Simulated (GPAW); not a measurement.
## A GW chain in GPAW: GeS (honeycomb monolayer)

How does a plane-wave GW calculation on GeS (honeycomb monolayer) run from the first input to the gap?

Calculated with GPAW 26.7.0; LDA and many-body steps on it, plane waves.

## (1) Starting point

The cell holds 2 atoms: 1 Ge and 1 S. Its edges and angles: a = 3.583 Å, b = 3.583 Å, c = 11.400 Å, α = 90.0°, β = 90.0°, γ = 120.0°. Vacuum lies along c.

The start is a generated structure, not a measured one.

## (2) Relaxation

This step: GPAW 26.7.0; DFT, LDA, plane waves, PAW.

Gaps follow bond lengths, so the structure is brought to rest first.

File run.py:

```python
import json
import numpy as np
from gpaw.mpi import world
from ase import Atoms
from ase.constraints import FixSymmetry
from ase.filters import FrechetCellFilter
from ase.optimize import BFGS
from gpaw import GPAW, PW, FermiDirac

atoms = Atoms(['Ge', 'S'],
    cell=[[3.5831919381, 0.0000000000, 0.0000000000],
      [-1.7915959690, 3.1031352450, 0.0000000000],
      [0.0000000000, 0.0000000000, 11.4000000000]],
    scaled_positions=[[0.3333333333, 0.6666666667, 0.4824561404],
      [0.6666666667, 0.3333333333, 0.5175438596]],
    pbc=(True, True, False))
atoms.set_constraint(FixSymmetry(atoms))
atoms.calc = GPAW(mode=PW(550),
    xc='LDA',
    kpts={'size': (9, 9, 1), 'gamma': True},
    occupations=FermiDirac(0.02),
    convergence={'density': 1e-5},
    txt='relax.txt')
steps = []
opt = BFGS(FrechetCellFilter(atoms, mask=[1, 1, 0, 0, 0, 1]), logfile='bfgs.log')
opt.attach(lambda: steps.append([atoms.get_potential_energy(), atoms.cell[:], atoms.positions.copy(), atoms.get_forces()]))
converged = opt.run(fmax=0.03, steps=50)
res = {'converged': bool(converged), 'steps': steps, 'cell': atoms.cell[:], 'frac': atoms.get_scaled_positions()}

if world.rank == 0:
    with open('result.json', 'w') as f:
        json.dump(res, f, default=lambda x: x.tolist())
```

The run is started by

```
$ mpirun -n 4 gpaw python run.py
```

Numbers of over 12 decimals in the logs are rounded to 6 here.

Output:

```text
Step     Time          Energy          fmax
BFGS:    0        -7.403505        5.911835
BFGS:    1        -8.415489        3.660495
BFGS:    2        -9.228887        0.786016
[...]
BFGS:   10       -10.132161        0.057386
BFGS:   11       -10.132271        0.004225
```

Run time: 37 s. Hardware: 4 MPI ranks of Arm Neoverse V1, shared host; peak memory 0.89 GiB; 2.5 min of CPU time.

Step by step:

```csv
step,energy less that of the first step (eV),largest force (eV/Å)
1,0.0000,2.8820
2,-1.0148,2.2838
3,-1.8284,0.7860
4,-1.8520,0.6566
5,-1.8994,0.4382
6,-1.9768,0.0316
7,-2.0734,0.6841
8,-2.2775,1.5747
9,-2.6857,1.0432
10,-2.6945,1.0206
11,-2.7317,0.0574
12,-2.7318,0.0042
```

The atoms that moved most (Å):

```csv
atom,dx,dy,dz,length
Ge1,0.000,0.000,-0.483,0.483
S2,0.000,0.000,0.483,0.483
```

The relaxed structure:

```xyz
2
Lattice="3.3747 0.0000 0.0000 -1.6874 2.9226 0.0000 0.0000 0.0000 11.4000" Properties=species:S:1:pos:R:3
Ge    0.0000    1.9484    5.0173
S     1.6874    0.9742    6.3827
```

## (3) Ground state

The ground-state density comes first.

File run.py:

```python
import json
import numpy as np
from gpaw.mpi import world
from ase import Atoms
from gpaw import GPAW, PW, FermiDirac

atoms = Atoms(['Ge', 'S'],
    cell=[[3.3747160369, 0.0000000000, 0.0000000000],
      [-1.6873580184, 2.9225898185, 0.0000000000],
      [0.0000000000, 0.0000000000, 11.4000000000]],
    scaled_positions=[[0.3333333333, 0.6666666667, 0.4401183835],
      [0.6666666667, 0.3333333333, 0.5598826790]],
    pbc=(True, True, False))
calc = GPAW(mode=PW(450),
    xc='LDA',
    kpts={'size': (12, 12, 1), 'gamma': True},
    occupations=FermiDirac(0.001),
    nbands=-7,
    convergence={'density': 1e-6, 'bands': -3},
    maxiter=100,
    txt='gs.txt')
atoms.calc = calc
res = {'energy': atoms.get_potential_energy()}
kpts = calc.get_ibz_k_points()
res['kpts'] = kpts
res['eigenvalues'] = [calc.get_eigenvalues(kpt=k) for k in range(len(kpts))]
res['n_electrons'] = calc.get_number_of_electrons()
calc.write('gs.gpw')

if world.rank == 0:
    with open('result.json', 'w') as f:
        json.dump(res, f, default=lambda x: x.tolist())
```

The run is started by

```
$ mpirun -n 4 gpaw python run.py
```

Output:

```text
__  _  _
 | _ |_)|_||  |
 |__||  | ||/\| - 26.7.0

Input parameters:
  mode=PW(ecut=450.000000),
  convergence={'density': 1e-06, 'bands': -3},
  kpts=MonkhorstPack(size=(12, 12, 1), gamma=True),
  maxiter=100,
  nbands=-7,
  occupations=Occupations(name='fermi-dirac', width=0.001, fixmagmom=False),
  xc=XC(name='LDA')
  [... matrices ...]
Diagonalizing LCAO Hamiltonian
Converting LCAO to pw mode

           S

        Ge

Atoms  # Å, Bohr magnetons
|   | symbol |         x |        y |        z |    initial magnetic moments |
| 0 |     Ge | -0.000000 | 1.948393 | 5.017350 | ( 0.0000,  0.0000,  0.0000) |
| 1 |      S |  1.687358 | 0.974197 | 6.382663 | ( 0.0000,  0.0000,  0.0000) |

Unit cell  # Å
| periodic |         x |        y |         z |   lengths |     angles |
|      yes |  3.374716 | 0.000000 |  0.000000 |  3.374716 |  90.000000 |
|      yes | -1.687358 | 2.922590 |  0.000000 |  3.374716 |  90.000000 |
|       no |  0.000000 | 0.000000 | 11.400000 | 11.400000 | 120.000000 |

Number of symmetries: 6
Symmetry operations  # r_c * U_cc + t_c -> r_c
|   | kind |            matrix            |
| 0 |  σ   |  1, 1, 0,  0,-1, 0,  0, 0, 1 |
| 1 |  E   |  1, 0, 0,  0, 1, 0,  0, 0, 1 |
| 2 |  C3  |  0, 1, 0, -1,-1, 0,  0, 0, 1 |
| 3 |  σ   |  0,-1, 0, -1, 0, 0,  0, 0, 1 |
| 4 |  σ   | -1, 0, 0,  1, 1, 0,  0, 0, 1 |
| 5 |  C3  | -1,-1, 0,  1, 0, 0,  0, 0, 1 |

BZ-sampling:
  Number of BZ points: 144
  Number of IBZ points: 19

  Monkhorst-Pack size: [12, 12, 1]
  Monkhorst-Pack shift: [0.041667, 0.041667, 0.0]

K-points  # in reciprocal-cell coordinates
|     |                                coordinates |     weight |
|   0 | ( -0.00000000,  -0.00000000,   0.00000000) | 0.00694444 |
|   1 | (  0.08333333,  -0.00000000,   0.00000000) | 0.04166667 |
|   2 | (  0.16666667,  -0.08333333,   0.00000000) | 0.04166667 |
|   3 | (  0.16666667,  -0.00000000,   0.00000000) | 0.04166667 |
|   4 | (  0.25000000,  -0.08333333,   0.00000000) | 0.08333333 |
|   5 | (  0.25000000,  -0.00000000,   0.00000000) | 0.04166667 |
|   6 | (  0.33333333,  -0.16666667,   0.00000000) | 0.04166667 |
|   7 | (  0.33333333,  -0.08333333,   0.00000000) | 0.08333333 |
|   8 | (  0.33333333,  -0.00000000,   0.00000000) | 0.04166667 |
|   9 | (  0.33333333,   0.33333333,   0.00000000) | 0.01388889 |
| ... |                                            |            |
|  18 | (  0.50000000,   0.50000000,   0.00000000) | 0.02083333 |

Plane wave coefficients: 2451
Cutoff: 450.000000 eV

Spin-components: 1 (collinear spins)
Bands:           12
Projectors:      10
Spin-degeneracy: 2
Datatype:        complex128

  Storage: CPU
  Wave functions: 8_788_032 bytes (2_197_008 per core)
  Projectors: 15_379_056 bytes (3_844_764 per core)
  [... matrices ...]
Parallelization:
  kpt:    4
  domain: 1
  band:   1

Density:
  Valence electrons: 10.0
  Components: 1
  Grid points: [18 18 56]
  Charge: 0.0  # |e|

Potential:
  Grid points: [18 18 56]

species:
  Ge:
    name:    Germanium
    Z:       32.0
    valence: 4
    core:    28
    charge:  0.0  # [|e|]
    compensation charges:
      type: gauss
      rc: 0.32  # [Å]
      lmax: 2
    cutoffs:
      filter: 1.77  # [Å]
      core: 3.42  # [Å]
    projectors
    | kind |    occ | energy [eV] | rcut [Å] |
    |   4s |  2.000 |     -11.940 |    1.005 |
    |   4p |  2.000 |      -4.047 |    1.005 |
    |    s |        |      15.272 |    1.005 |
    |    p |        |      23.164 |    1.005 |
    |    d |        |       0.000 |    1.005 |

    Using partial waves for Ge as LCAO basis

  S:
    name:    Sulfur
    Z:       16.0
    valence: 6
    core:    10
    charge:  0.0  # [|e|]
    compensation charges:
      type: gauss
      rc: 0.24  # [Å]
      lmax: 2
    cutoffs:
      filter: 1.77  # [Å]
      core: 1.66  # [Å]
    projectors
    | kind |    occ | energy [eV] | rcut [Å] |
    |   3s |  2.000 |     -17.278 |    0.974 |
    |   3p |  4.000 |      -7.106 |    0.979 |
    |    s |        |       9.933 |    0.974 |
    |    p |        |      20.105 |    0.979 |
    |    d |        |       0.000 |    0.900 |

    Using partial waves for S as LCAO basis

Reference energy: -67842.401658  # eV

eigensolver:
  PPCG
  Converge bands: -3
  niter=2

density mixing:
  MSR1-Mixer
  Pratt-step length: 0.05
  Maximum mixing coefficient: 0.75
  Old densities: 10
  SVD Regularization: 0.005
  Good broyden scale: 1.0
  Trust region scale: 1.0
  Backstep threshold: 4.0
  History deletion threshold: 6.0
  Fourier metric: weight=20.0, sigma=0.015

occupation numbers:
  Fermi-Dirac:
    width: 0.0010  # eV

poisson solver:
  ecut: 3600.000000  # eV

xc functional:
  name: None

Initialization done in: 0.768 s

convergence criteria:
- Maximum integral of absolute [dens]ity change: 1e-06 electrons / valence electron
- Maximum [total energy] change in last 3 cyles: 0.0005 eV / valence electron
- Maximum integral of absolute [eigenst]ate change: 4e-08 eV^2 / valence electron
maximum number of iterations: 100

SCF iterations
|iter     |     time |      energy | eigst |  dens |
|iter:   1|  |  -10.294225 | +1.41 |       |
|iter:   2|  |  -10.267210 | -0.04 | -1.00 |
|iter:   3|  |  -10.156890 | -0.93 | -1.05 |
|iter:   4|  |  -10.128164 | -1.86 | -1.42 |
|iter:   5|  |  -10.127068 | -3.05 | -1.92 |
|iter:   6|  |  -10.126412c| -3.56 | -2.26 |
|iter:   7|  |  -10.126403c| -4.93 | -3.04 |
|iter:   8|  |  -10.126403c| -6.08 | -3.58 |
|iter:   9|  |  -10.126403c| -7.03 | -4.27 |
|iter:  10|  |  -10.126403c| -7.49c| -4.91 |
|iter:  11|  |  -10.126403c| -7.90c| -5.50 |
|iter:  12|  |  -10.126403c| -8.28c| -6.25c|

Converged in 12 steps
SCF loop duration: 3.008 s (0.251 s/step)
Energy contributions relative to reference atoms: (reference = -67842.401658)
  [... matrices ...]
Energy contributions:
  Kinetic:          16.269244
  Coulomb:         -16.007778
  Zero:              0.046251
  External:          0.000000
  Xc:              -10.434121
  Entropy:          -0.000000
  Spinorbit:         0.000000
  ----------------------------
  Free energy:     -10.126403
  Extrapolated:    -10.126403

dipole moment: (-0.431917, 0.249490, -0.040876)  # |e|*Ang

Fermi level: -0.947
Eigenvalues  # (at kpt = [-0.000, -0.000, 0.000])
| band index |      eig [eV] | occ [0-2] |
|          0 |       -16.315 |     2.000 |
|          1 |        -8.802 |     2.000 |
|          2 |        -2.851 |     2.000 |
|          3 |        -2.549 |     2.000 |
|          4 |        -2.549 |     2.000 |
|          5 |         1.096 |     0.000 |
|          6 |         3.166 |     0.000 |
|          7 |         3.166 |     0.000 |
|          8 |         3.597 |     0.000 |
|          9 |         3.883 |     0.000 |
|         10 |         6.698 |     0.000 |
|         11 |         8.342 |     0.000 |

Gap: 2.477 eV
Transition (v -> c):
  (s=0, k=6, n=4, [0.33, -0.17, 0.00]) -> (s=0, k=12, n=5, [0.42, -0.00, 0.00])
Direct/indirect transitions are different
Direct gap: 2.664 eV
Transition at: (s=0, k=8, n=4, [0.33, -0.00, 0.00])
vacuum-level: 4.057  # V
# Writing to gs.gpw (mode='')
  [... matrices ...]
```

Run time: 5.6 s. Hardware: 4 MPI ranks; peak memory 0.63 GiB.

Numbers from this step:

```yaml
total_energy: -10.13 eV
gap: 2.477 eV
k_of_the_valence_top: 0.3333, -0.1667, 0
k_of_the_conduction_bottom: 0.4167, 0, 0
least_direct_gap: 2.664 eV
```

The gap is indirect, with the least direct gap 0.19 eV higher.

## (4) Empty states on the mesh, 12×12×1 mesh, 192 bands

The sums over transitions need many empty states on a uniform mesh; this step solves for them.

File run.py:

```python
import json
import numpy as np
from gpaw.mpi import world
from gpaw import GPAW

calc = GPAW('gs.gpw').fixed_density(kpts={'size': (12, 12, 1), 'gamma': True},
    parallel={'domain': 1, 'band': 1},
    txt='nscf.txt')
calc.diagonalize_full_hamiltonian(nbands=192)
calc.write('full.gpw', mode='all')
res = {}
kpts = calc.get_ibz_k_points()
res['kpts'] = kpts
res['eigenvalues'] = [calc.get_eigenvalues(kpt=k) for k in range(len(kpts))]
res['n_electrons'] = calc.get_number_of_electrons()

if world.rank == 0:
    with open('result.json', 'w') as f:
        json.dump(res, f, default=lambda x: x.tolist())
```

The run is started by

```
$ mpirun -n 4 gpaw python run.py
```

Output:

```text
Diagonalizing LCAO Hamiltonian
Converting LCAO to pw mode
convergence criteria:
- Maximum integral of absolute [eigenst]ate change: 4e-08 eV^2 / valence electron
maximum number of iterations: 100

SCF iterations
|iter     |     time |      energy | eigst |  dens |
|iter:   1|  |             | +1.39 |       |
|iter:   2|  |             | -0.01 |       |
|iter:   3|  |             | -1.10 |       |
[...]
|iter:   9|  |             | -5.85 |       |
|iter:  10|  |             | -6.64 |       |
|iter:  11|  |             | -7.48c|       |
SCF steps: 11
  __  _  _
 | _ |_)|_||  |
 |__||  | ||/\| - 26.7.0

Input parameters:
  mode=PW(ecut=450.000000),
  convergence={'density': 1e-06, 'bands': -3},
  gpts=array([18, 18, 56]),
  kpts=MonkhorstPack(size=(12, 12, 1), gamma=True),
  maxiter=100,
  nbands=12,
  occupations=Occupations(name='fermi-dirac', width=0.001, fixmagmom=False),
  parallel={'domain': 1, 'band': 1},
  xc=XC(name='LDA')
Matrix size: 2430x2430
# Writing to full.gpw (mode='all')
  [... matrices ...]

timing:  # [seconds]
  Total: 70.591  # ━━━━━━━━━━━━━━━━━━━━━━━━━━━━━━━━━━━━━━━━━━━━━━━━━━━━━━━━━━
```

Wall time 75 s (4 MPI ranks); peak memory 2.5 GiB.

Numbers from this step:

```yaml
gap: 2.477 eV
k_of_the_valence_top: 0.3333, -0.1667, 0
k_of_the_conduction_bottom: 0.4167, 0, 0
least_direct_gap: 2.664 eV
k_points_computed: 19
lowest_point_of_the_top_converged_band_above_the_valence_top: 78.0746 eV
```

On this mesh the gap is 2.477 eV.

(Continued in part 2 of 2.)

[Paths, hosts, dates, memory and timing lines, banners, echoed tables and standing remarks are left out of the program output.]

[Logs are printed without paths, hosts, clocks, repeated set-up lines and the standing remarks that a program may print on its own settings, such as how far it seeks lower states.]

[Runs of the session that timed out or met a known fault of the program may be left out.]

[Hosts, paths, dates, database ids (printed as entryN), source tags and the programs' standing remarks are cut or masked in the printed files.]
